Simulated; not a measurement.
# Metal on semiconductor: Si/ZnS/Ca

Aim: where the metal's Fermi level sits in the semiconductor's gap in Si/ZnS/Ca, and what the stack passes. The semiconductor is Si diamond(111), undoped, with its far face capped by hydrogen, and the metal is Ca fcc(111), with ZnS zinc blende(111) between them (whole bilayers). After relaxation the nearest pair at the metal is Ca–Zn at 3.18 Å, along the normal. The common net has a side of 3.861 Å, which strains the semiconductor by -0.2 %, the layer between by +0.2 % and the metal by -1.1 %, against typed lattice constants near PBE's. The first steps treat the bulk crystals alone.

Program: an electronic-structure code. Level of theory: PBE DFT, plane waves, PAW files, in the first sound run; inputs show where later runs differ. Results are calculated unless marked as measured.

### Step 1. Starting point

The structure is trigonal, space group R-3m (No. 166). The conventional cell has a = 3.861 Å, b = 3.861 Å, c = 9.486 Å, α = 90.00°, β = 90.00°, γ = 120.00°. Nearest to Si lie 4 Si at 2.37 Å.

As a file:

```cif
data_structure
_symmetry_space_group_name_H-M 'R-3m:H'
_symmetry_Int_Tables_number 166
_cell_length_a 3.8610
_cell_length_b 3.8610
_cell_length_c 9.4861
_cell_angle_alpha 90.000
_cell_angle_beta 90.000
_cell_angle_gamma 120.000
_cell_volume 122.47
loop_
_atom_site_label
_atom_site_type_symbol
_atom_site_symmetry_multiplicity
_atom_site_Wyckoff_symbol
_atom_site_fract_x
_atom_site_fract_y
_atom_site_fract_z
_atom_site_occupancy
Si1 Si 6 c 0.00000 0.00000 0.37500 1
```

### Step 2. The strained electrode, 6 atoms, electrode Si diamond(111)

The electrode is held to the junction's net and relaxed along the normal; its spacing is used for the ideal lead layers.

input.yaml

```yaml
crystal:
  lattice:
    - [3.861, 0.0, 0.0]
    - [-1.9305, 3.343724084, 0.0]
    - [0.0, 0.0, 9.4861045318]
  atoms:
    - { symbol: Si, position: [0.0, 0.0, 0.0] }
    - { symbol: Si, position: [0.0, 0.0, 0.25] }
    - { symbol: Si, position: [0.3333333333, 0.6666666667, 0.3333333333] }
    - { symbol: Si, position: [0.3333333333, 0.6666666667, 0.5833333333] }
    - { symbol: Si, position: [0.6666666667, 0.3333333333, 0.6666666667] }
    - { symbol: Si, position: [0.6666666667, 0.3333333333, 0.9166666667] }
kpoints:
  mp_grid: { grid: [12, 12, 3] }
scf:
  occupations: { method: fermi_dirac, width: 0.1 }
  max_iter: 150
hamiltonian:
  xc: pbe
relax:
  f_tol: 0.01
  max_steps: 40
  cell: { fix: [a, b, angles] }
```

Command:

```sh
$ dft run input.yaml --threads 4 --pin off --max-ram 10240MiB --backend cpu --events-out ev --progress --plain --runs-dir out
```

Numbers of over 12 decimals in the logs are rounded to 6 here.

Log:

```text
Engine: dft, aarch64-unknown-linux-gnu
Pseudopotentials: kind: paw
Pseudopotential: Si, paw, valence charge 4, recommended cutoff 420 eV (normal), Si.paw
Functional definition: PBE
  parameter kappa = 0.804
  parameter beta = 0.066725
  exchange = pbe_x(kappa = kappa, mu = beta*pi^2/3)
  correlation = pbe_c(beta = beta)
Crystal: 6 atoms, lattice volume = 122.467 Å³
Basis set: ecut = 420 eV, 2431 PW (Γ), exchange–correlation on 54×54×128 points (8 copies of the dense FFT grid, shifted against one another)
Bands: 18, of which v1, the nominal top of the filled ones, is band 12 counted from 1 (11 counted from 0)
Symmetry: 36 space group operations
Space group: R-3m (ITA 166), of the structure as read, at distance tolerance 5.0e-5 Å
k-points: 50 of 432
Non-local potential: Si, projectors of the file, l = 0: 2, l = 1: 2, l = 2: 2
PAW form: soft (Blöchl's): semilocal exchange-correlation on the pseudo side does not see the compensation charge
PAW one-centre angular grid: Si, 110 points (default); XC on 64 Gauss nodes
Initial density: superposition of atomic densities (neutral atoms: chi_scale 0, normalization atom), corrected by the library's trained network
Initial wavefunctions: pseudopotential atomic-orbital guess
Functional: x = pbe(κ = 0.804, μ = 0.219515), c = pbe(β = 0.066725)
SCF iter   1: F=—  HF=-3814.859339 eV  |F-HF|=—  |Δ(HF+E_count)|=         —  Δρ=1.28e-3  dr2=1.29e-3  ethr=1.77e-3  ⟨swp⟩=6.6  Hψ=5598  notcnv=0
preconditioner: auto → Resta (q_TF=auto, 2.079 Å⁻¹)  ε∞=5.4  [insulator: Δε(μ)=0.731 eV  Ē_g=7.838 eV  σ=0.100 eV  W_gap=0.94  n_scr=24 (ndim 8)  ℏωp=16.4 eV  f_vac=0.000  D(μ)=0.04/eV (n_scr^D=0)  ε∞_Penn≈5.4]
SCF iter   2: F=—  HF=-3814.860326 eV  |F-HF|=—  |Δ(HF+E_count)|=   9.88e-4  Δρ=6.85e-4  dr2=3.90e-4  ethr=5.40e-6  ⟨swp⟩=2.2  Hψ=1814  notcnv=0
SCF iter   3: F=—  HF=-3814.860484 eV  |F-HF|=—  |Δ(HF+E_count)|=   1.57e-4  Δρ=8.43e-5  dr2=1.08e-5  ethr=1.63e-6  ⟨swp⟩=2.0  Hψ=1500  notcnv=0
SCF iter   4: F=—  HF=-3814.860492 eV  |F-HF|=—  |Δ(HF+E_count)|=   8.68e-6  Δρ=2.13e-5  dr2=9.46e-7  ethr=4.49e-8  ⟨swp⟩=2.0  Hψ=1500  notcnv=0
iter 5 did not close the SCF: its close was put off for the readings that it lacked (scf_convergence_deferred on its scf_iter line)
SCF iter   5: F=-3814.860493 eV  HF=-3814.860493 eV  |F-HF|=2.54e-8  |Δ(HF+E_count)|=   8.42e-7  Δρ=4.71e-6  dr2=1.51e-8  ethr=3.94e-9  ⟨swp⟩=2.0  Hψ=1494  notcnv=0
SCF iter   6: F=-3814.860493 eV  HF=-3814.860493 eV  |F-HF|=8.96e-11  |Δ(HF+E_count)|=   2.96e-8  Δρ=1.59e-6  dr2=2.04e-9  ethr=6.29e-11  ⟨swp⟩=2.2  Hψ=3030  notcnv=0
SCF 1 converged in 6 iterations: F = -3814.860493 eV  dr2 = 2.04e-9
  greatest PAW one-centre occupation: 0.633 electrons in one spin orbital (limit 2), on the Si atom at site 5 (counted from 0), in its partial waves of l = 0
relax step   1: F+E_penalty+E_count = -3814.86049320 eV  Δ(F+E_penalty+E_count) = +0.000e0 eV  max|allowed force component| = 3.174e-2 eV/Å  Δτ_max = 0.0000 Å  P = +0.214 GPa  Ω = 122.467 Å³  fix = [a, b, alpha, beta, gamma]  reactions: a +0.420, b +0.420 GPa  (6 SCF iters, dr2 threshold 1.00e-7 eV, accepted)
Crystal: 6 atoms, lattice volume = 122.433 Å³
Initial density: handed on by an earlier stage of this run
Initial wavefunctions: those handed on with the density
iter 1 solved again at ethr=1.56e-8 eV; its pass at ethr=3.10e-3 eV (dr2=3.74e-6 eV) is discarded
SCF iter   1: F=—  HF=-3814.860621 eV  |F-HF|=—  |Δ(HF+E_count)|=         —  Δρ=7.45e-5  dr2=5.48e-6  ethr=1.56e-8  ⟨swp⟩=2.8  Hψ=5777  notcnv=0
preconditioner: auto → Resta (q_TF=auto, 2.079 Å⁻¹)  ε∞=5.4  [insulator: Δε(μ)=0.727 eV  Ē_g=7.840 eV  σ=0.100 eV  W_gap=0.94  n_scr=24 (ndim 8)  ℏωp=16.4 eV  f_vac=0.000  D(μ)=0.04/eV (n_scr^D=0)  ε∞_Penn≈5.4]
SCF iter   2: F=—  HF=-3814.860622 eV  |F-HF|=—  |Δ(HF+E_count)|=   1.40e-6  Δρ=4.09e-5  dr2=1.61e-6  ethr=1.56e-8  ⟨swp⟩=1.8  Hψ=1297  notcnv=0
SCF iter   3: F=-3814.860622 eV  HF=-3814.860622 eV  |F-HF|=5.55e-9  |Δ(HF+E_count)|=   2.49e-7  Δρ=3.04e-6  dr2=1.42e-8  ethr=4.05e-10  ⟨swp⟩=3.0  Hψ=3710  notcnv=0
SCF 2 converged in 3 iterations: F = -3814.860622 eV  dr2 = 1.42e-8
relax step   2: F+E_penalty+E_count = -3814.86062222 eV  Δ(F+E_penalty+E_count) = -1.290e-4 eV  max|allowed force component| = 7.955e-3 eV/Å  Δτ_max = 0.0008 Å  P = +0.238 GPa  Ω = 122.433 Å³  energy of the carried Pulay correction = +4.531e-6 eV  fix = [a, b, alpha, beta, gamma]  reactions: a +0.392, b +0.392 GPa  (3 SCF iters, dr2 threshold 9.73e-8 eV, accepted)
Crystal: 6 atoms, lattice volume = 122.399 Å³
iter 1 solved again at ethr=5.37e-9 eV; its pass at ethr=3.10e-3 eV (dr2=1.29e-6 eV) is discarded
SCF iter   1: F=—  HF=-3814.860637 eV  |F-HF|=—  |Δ(HF+E_count)|=         —  Δρ=3.71e-5  dr2=1.91e-6  ethr=5.37e-9  ⟨swp⟩=2.5  Hψ=5791  notcnv=0
preconditioner: auto → Resta (q_TF=auto, 2.080 Å⁻¹)  ε∞=5.4  [insulator: Δε(μ)=0.726 eV  Ē_g=7.841 eV  σ=0.100 eV  W_gap=0.94  n_scr=24 (ndim 8)  ℏωp=16.4 eV  f_vac=0.000  D(μ)=0.04/eV (n_scr^D=0)  ε∞_Penn≈5.4]
SCF iter   2: F=—  HF=-3814.860639 eV  |F-HF|=—  |Δ(HF+E_count)|=   1.90e-6  Δρ=1.99e-5  dr2=5.62e-7  ethr=5.37e-9  ⟨swp⟩=2.0  Hψ=1453  notcnv=0
SCF iter   3: F=-3814.860638 eV  HF=-3814.860638 eV  |F-HF|=5.96e-9  |Δ(HF+E_count)|=   1.26e-7  Δρ=1.94e-6  dr2=6.67e-9  ethr=5.21e-11  ⟨swp⟩=3.6  Hψ=3871  notcnv=0
SCF 3 converged in 3 iterations: F = -3814.860638 eV  dr2 = 6.67e-9
relax step   3: F+E_penalty+E_count = -3814.86063840 eV  Δ(F+E_penalty+E_count) = -1.618e-5 eV  max|allowed force component| = 2.831e-4 eV/Å  Δτ_max = 0.0002 Å  P = +0.263 GPa  Ω = 122.399 Å³  energy of the carried Pulay correction = +9.273e-6 eV  fix = [a, b, alpha, beta, gamma]  reactions: a +0.391, b +0.391 GPa  (3 SCF iters, dr2 threshold 1.25e-8 eV, accepted)
Initial wavefunctions: pseudopotential atomic-orbital guess (no wavefunctions were taken with the density)
iter 1 solved again at ethr=5.35e-8 eV; its pass at ethr=3.10e-3 eV (dr2=1.28e-5 eV) is discarded
SCF iter   1: F=—  HF=-3814.860626 eV  |F-HF|=—  |Δ(HF+E_count)|=         —  Δρ=2.25e-6  dr2=5.71e-9  ethr=5.35e-8  ⟨swp⟩=3.2  Hψ=8274  notcnv=0
preconditioner: auto → Resta (q_TF=auto, 2.080 Å⁻¹)  ε∞=5.4  [insulator: Δε(μ)=0.727 eV  Ē_g=7.841 eV  σ=0.100 eV  W_gap=0.94  n_scr=24 (ndim 8)  ℏωp=16.4 eV  f_vac=0.000  D(μ)=0.04/eV (n_scr^D=0)  ε∞_Penn≈5.4]
SCF iter   2: F=—  HF=-3814.860629 eV  |F-HF|=—  |Δ(HF+E_count)|=   3.17e-6  Δρ=1.35e-6  dr2=3.55e-9  ethr=2.38e-11  ⟨swp⟩=3.0  Hψ=1772  notcnv=0
SCF iter   3: F=—  HF=-3814.860629 eV  |F-HF|=—  |Δ(HF+E_count)|=   3.00e-9  Δρ=5.19e-7  dr2=3.64e-10  ethr=1.48e-11  ⟨swp⟩=2.9  Hψ=1655  notcnv=0
SCF iter   4: F=-3814.860629 eV  HF=-3814.860629 eV  |F-HF|=1.23e-11  |Δ(HF+E_count)|=  6.58e-10  Δρ=2.23e-7  dr2=3.33e-11  ethr=1.00e-12  ⟨swp⟩=3.0  Hψ=3637  notcnv=0
SCF 4 converged in 4 iterations: F = -3814.860629 eV  dr2 = 3.33e-11
relax step   4: F+E_penalty+E_count = -3814.86062916 eV  Δ(F+E_penalty+E_count) = +9.240e-6 eV  max|allowed force component| = 2.833e-4 eV/Å  Δτ_max = 0.0000 Å  P = +0.263 GPa  Ω = 122.399 Å³  fix = [a, b, alpha, beta, gamma]  reactions: a +0.391, b +0.391 GPa  stress off target by 6.69e-3 GPa on what of the cell is left free  SCF on the basis re-selected at this cell (its energy is not comparable with the rows above)  (4 SCF iters)
basis re-selected at this cell: Δ(F+E_penalty+E_count) = +9.240e-6 eV, ΔP = -0.000 GPa vs the last step (what re-selecting the basis moved, of the pressure what is left beyond the Pulay correction that the steps carried, after the strain that the cell walked since its last selection, with what the two solves' SCF thresholds leave and, on support functions, any second-order correction that the steps lacked; it is no m [...]
SCF converged after 4 iterations
Free energy (F): -3814.860629 eV
Harris-Foulkes:  -3814.860629 eV  (|F-HF|=1.23e-11)
Internal energy: -3814.858383 eV  (E = F + TS)
E sigma→0 (E₀):  -3814.859506 eV
Entropy (-TS):   -0.002247 eV (-0.374 meV/atom)
Fermi energy:    6.349750 eV
--- Per-component energies (eV) ---
  E_band       = 24.567037
  E_kinetic    = 240.683533
  E_local      = -167.883000  (includes V_loc(G=0)·N_el)
  E_nonlocal   = 155.360791
  E_hartree    = 45.409489
  E_xc         = -330.490229
  E_vxc        = -279.621390  (∫ρ·V_xc dr)
  E_paw        = -3076.617387  (= ΣΔE_a)
  E_vpaw       = -14.791953  (= ΣTr[D̂ρ^β])
  E_aug_tail   = 0.000038  (compensation charges beyond the density's cutoff)
  E_ewald      = -681.321618
  E_smearing   = -0.002247  (= −TS)
  E_closure    = 0.000000  (closes the sum)
  Σ components = -3814.860629   (vs F -3814.860629, Δ=0.00e0)
--- Forces (eV/Å), atoms counted from 1 ---
  atom   1  Si    -0.00000000     0.00000000     0.00028328
  atom   2  Si    -0.00000000    -0.00000000    -0.00028328
  atom   3  Si     0.00000000     0.00000000     0.00028328
  atom   4  Si    -0.00000000    -0.00000000    -0.00028328
  atom   5  Si     0.00000000     0.00000000     0.00028328
  atom   6  Si    -0.00000000    -0.00000000    -0.00028328
  max |Σ_I F_I| component: 3.39e-17 eV/Å
--- Stress (GPa, compression-positive) ---
        0.391442      -0.000000       0.000000
       -0.000000       0.391442       0.000000
        0.000000       0.000000       0.006689
  P = ⅓ Tr σ = 0.2632 GPa (2.632 kbar)
--- Relaxed structure (3 steps of the walk, 3 accepted, 1 SCFs on fresh bases) ---
  F+E_penalty+E_count = -3814.86062916 eV   max|allowed force component| = 2.833e-4 eV/Å   (the final SCF, on the basis selected at the relaxed cell)
  cell:  # Å, volume = 122.3985 Å³
    - [3.861000, 0, 0]
    - [-1.930500, 3.343724, 0]
    - [0, 0, 9.480822]
  atoms:
    - { symbol: Si, position: [0, 0, 0.000104501] }
    - { symbol: Si, position: [0, 0, 0.249895] }
    - { symbol: Si, position: [0.333333, 0.666667, 0.333438] }
    - { symbol: Si, position: [0.333333, 0.666667, 0.583229] }
    - { symbol: Si, position: [0.666667, 0.333333, 0.666771] }
    - { symbol: Si, position: [0.666667, 0.333333, 0.916562] }
```

It took 4.8 s on 4 threads of Arm Neoverse V2, shared host; peak memory 0.43 GiB; 18 s of CPU time.

Little changed from the start: no atom moved by 0.005 Å and no cell edge by 0.1 %.

Numbers from this step:

| Quantity | Value |
| --- | --- |
| free energy | -3814.8606 eV |
| Fermi energy | 6.350 eV |
| pressure | 0.2632 GPa |

### Step 3. The strained electrode, 3 atoms, electrode Ca fcc(111)

System of this step: Ca. The structure is trigonal, space group R-3m (No. 166). The conventional cell has a = 3.861 Å, b = 3.861 Å, c = 9.633 Å, α = 90.00°, β = 90.00°, γ = 120.00°. Nearest to Ca lie 12 Ca at 3.86 to 3.91 Å.

The electrode is held to the junction's net and relaxed along the normal; its spacing is used for the ideal lead layers.

input.yaml, the sections that differ from step 2:

```yaml
crystal:
  lattice:
    - [3.861, 0.0, 0.0]
    - [-1.9305, 3.343724084, 0.0]
    - [0.0, 0.0, 9.6333288504]
  atoms:
    - { symbol: Ca, position: [0.0, 0.0, 0.0] }
    - { symbol: Ca, position: [0.3333333333, 0.6666666667, 0.3333333333] }
    - { symbol: Ca, position: [0.6666666667, 0.3333333333, 0.6666666667] }
# kpoints, scf, hamiltonian, relax: as in step 2
```

Log:

```text
[...]
Crystal: 3 atoms, lattice volume = 124.367 Å³
Basis set: ecut = 420 eV, 2493 PW (Γ), exchange–correlation on 54×54×144 points (8 copies of the dense FFT grid, shifted against one another)
Bands: 19, of which v1, the nominal top of the filled ones, is band 15 counted from 1 (14 counted from 0)
Symmetry: 36 space group operations
[...]
k-points: 50 of 432
[...]
SCF iter   1: F=—  HF=-5450.637418 eV  |F-HF|=—  |Δ(HF+E_count)|=         —  Δρ=7.42e-4  dr2=6.23e-4  ethr=1.77e-3  ⟨swp⟩=8.3  Hψ=11275  notcnv=0
automatic band count: the SCF goes on with 23 bands, as 19 were too few: the levels above may hold too much charge
[...]
SCF iter   2: F=—  HF=-5450.638679 eV  |F-HF|=—  |Δ(HF+E_count)|=   1.26e-3  Δρ=4.01e-4  dr2=1.57e-4  ethr=2.08e-6  ⟨swp⟩=2.6  Hψ=2362  notcnv=0
[...]
SCF iter   6: F=-5450.638899 eV  HF=-5450.638899 eV  |F-HF|=3.06e-10  |Δ(HF+E_count)|=   1.09e-8  Δρ=2.70e-6  dr2=1.55e-8  ethr=3.33e-10  ⟨swp⟩=4.0  Hψ=3078  notcnv=0
SCF 1 converged in 6 iterations: F = -5450.638899 eV  dr2 = 1.55e-8
[...]
relax step   1: F+E_penalty+E_count = -5450.63889933 eV  Δ(F+E_penalty+E_count) = +0.000e0 eV  max|allowed force component| = 9.363e-26 eV/Å  Δτ_max = 0.0000 Å  P = +0.314 GPa  Ω = 124.367 Å³  fix = [a, b, alpha, beta, gamma]  reactions: a +0.575, b +0.575 GPa  (6 SCF iters, dr2 threshold 1.00e-7 eV, accepted)
Crystal: 3 atoms, lattice volume = 124.059 Å³
Basis set: ecut = 420 eV, 2481 PW (Γ), exchange–correlation on 54×54×144 points (8 copies of the dense FFT grid, shifted against one another)
Bands: 23, of which v1, the nominal top of the filled ones, is band 15 counted from 1 (14 counted from 0)
[...]
SCF iter   3: F=-5450.639218 eV  HF=-5450.639218 eV  |F-HF|=2.00e-9  |Δ(HF+E_count)|=   4.61e-7  Δρ=5.39e-6  dr2=5.75e-8  ethr=3.58e-10  ⟨swp⟩=2.6  Hψ=3967  notcnv=0
SCF 2 converged in 3 iterations: F = -5450.639218 eV  dr2 = 5.75e-8
relax step   2: F+E_penalty+E_count = -5450.63921815 eV  Δ(F+E_penalty+E_count) = -3.188e-4 eV  max|allowed force component| = 6.881e-27 eV/Å  Δτ_max = 0.0000 Å  P = +0.359 GPa  Ω = 124.059 Å³  energy of the carried Pulay correction = +1.222e-5 eV  fix = [a, b, alpha, beta, gamma]  reactions: a +0.594, b +0.594 GPa  (3 SCF iters, dr2 threshold 1.07e-7 eV, accepted)
Crystal: 3 atoms, lattice volume = 123.704 Å³
[...]
SCF iter   4: F=-5450.639353 eV  HF=-5450.639353 eV  |F-HF|=5.80e-10  |Δ(HF+E_count)|=   2.56e-9  Δρ=1.56e-6  dr2=4.09e-9  ethr=1.02e-10  ⟨swp⟩=3.9  Hψ=3000  notcnv=0
SCF 3 converged in 4 iterations: F = -5450.639353 eV  dr2 = 4.09e-9
relax step   3: F+E_penalty+E_count = -5450.63935299 eV  Δ(F+E_penalty+E_count) = -1.348e-4 eV  max|allowed force component| = 3.082e-27 eV/Å  Δτ_max = 0.0000 Å  P = +0.411 GPa  Ω = 123.704 Å³  energy of the carried Pulay correction = +2.628e-5 eV  fix = [a, b, alpha, beta, gamma]  reactions: a +0.615, b +0.615 GPa  (4 SCF iters, dr2 threshold 3.06e-8 eV, accepted)
[...]
SCF iter   1: F=—  HF=-5450.639329 eV  |F-HF|=—  |Δ(HF+E_count)|=         —  Δρ=6.21e-6  dr2=9.48e-9  ethr=1.02e-7  ⟨swp⟩=3.3  Hψ=9309  notcnv=0
eigensolver tolerance schedule: the retry pair's looser diagonalisation over-reported the residual by 3231.89 of it (diagonalisation noise at 0.12 of the residual, at the tolerance the schedule requests for it); recorded, not acted on — ethr = c·dr2/N_el stays at c = 1.0e-1
[...]
SCF iter   2: F=—  HF=-5450.639325 eV  |F-HF|=—  |Δ(HF+E_count)|=   4.35e-6  Δρ=3.18e-6  dr2=3.23e-9  ethr=3.16e-11  ⟨swp⟩=2.4  Hψ=2078  notcnv=0
[...]
SCF iter   5: F=-5450.639325 eV  HF=-5450.639325 eV  |F-HF|=9.09e-13  |Δ(HF+E_count)|=  4.55e-12  Δρ=2.99e-8  dr2=1.06e-12  ethr=1.00e-12  ⟨swp⟩=5.0  Hψ=3918  notcnv=0
SCF 4 converged in 5 iterations: F = -5450.639325 eV  dr2 = 1.06e-12
relax step   4: F+E_penalty+E_count = -5450.63932495 eV  Δ(F+E_penalty+E_count) = +2.804e-5 eV  max|allowed force component| = 7.675e-29 eV/Å  Δτ_max = 0.0000 Å  P = +0.411 GPa  Ω = 123.704 Å³  fix = [a, b, alpha, beta, gamma]  reactions: a +0.615, b +0.615 GPa  stress off target by 1.73e-3 GPa on what of the cell is left free  SCF on the basis re-selected at this cell (its energy is not comparable with the rows above)  (5 SCF iters)
[...]
SCF converged after 5 iterations
Free energy (F): -5450.639325 eV
[...]
Internal energy: -5450.520012 eV  (E = F + TS)
E sigma→0 (E₀):  -5450.579669 eV
Entropy (-TS):   -0.119313 eV (-39.771 meV/atom)
Fermi energy:    5.114047 eV
[...]
--- Stress (GPa, compression-positive) ---
        0.615436       0.000000       0.000000
       -0.000000       0.615436       0.000000
        0.000000       0.000000       0.001734
  P = ⅓ Tr σ = 0.4109 GPa (4.109 kbar)
--- Relaxed structure (3 steps of the walk, 3 accepted, 1 SCFs on fresh bases) ---
[...]
cell:  # Å, volume = 123.7043 Å³
    - [3.861000, 0, 0]
    - [-1.930500, 3.343724, 0]
    - [0, 0, 9.581965]
  atoms:
    - { symbol: Ca, position: [0, 0, 0] }
    - { symbol: Ca, position: [0.333333, 0.666667, 0.333333] }
    - { symbol: Ca, position: [0.666667, 0.333333, 0.666667] }
```

Run time: 4.9 s. Hardware: 4 threads; peak memory 0.45 GiB; 18 s of CPU time.

Relaxation path:

```tsv
step	energy less that of the first step (eV)	largest force component (eV/Å)	pressure (GPa)	volume (Å³)
1	0.0000	0.0000	0.31	124.37
2	-0.0003	0.0000	0.36	124.06
3	-0.0005	0.0000	0.41	123.70
4*	-0.0004	0.0000	0.41	123.70
```

Relaxation steps marked * repeat the geometry before them on a plane-wave basis chosen anew for their cell, so energy and pressure can jump there.

The run keeps the 36 symmetry operations that it works with, so distortions that break them were not tested.

```tsv
conventional cell, symmetrised	before	after	change
a (Å)	3.861	3.861	-0.0 %
b (Å)	3.861	3.861	-0.0 %
c (Å)	9.633	9.582	-0.5 %
volume (Å³/atom)	41.46	41.23	-0.5 %
```

The relaxed structure:

```
Ca
1.0
     3.86100    0.00000    0.00000
    -1.93050    3.34372    0.00000
     0.00000    0.00000    9.58197
Ca
3
Direct
  0.00000 0.00000 0.00000
  0.33333 0.66667 0.33333
  0.66667 0.33333 0.66667
```

Numbers from this step:

- free energy: -5450.6393 eV
- Fermi energy: 5.114 eV
- pressure: 0.4109 GPa

The cell shrank by 0.5 % in volume.

(Part 1 of 5 ends here.)

[Logs are printed without paths, hosts, clocks, repeated set-up lines and the standing remarks that a program may print on its own settings, such as how far it seeks lower states.]

[Hosts, paths, dates, database ids (printed as entryN), source tags and the programs' standing remarks are cut or masked in the printed files.]
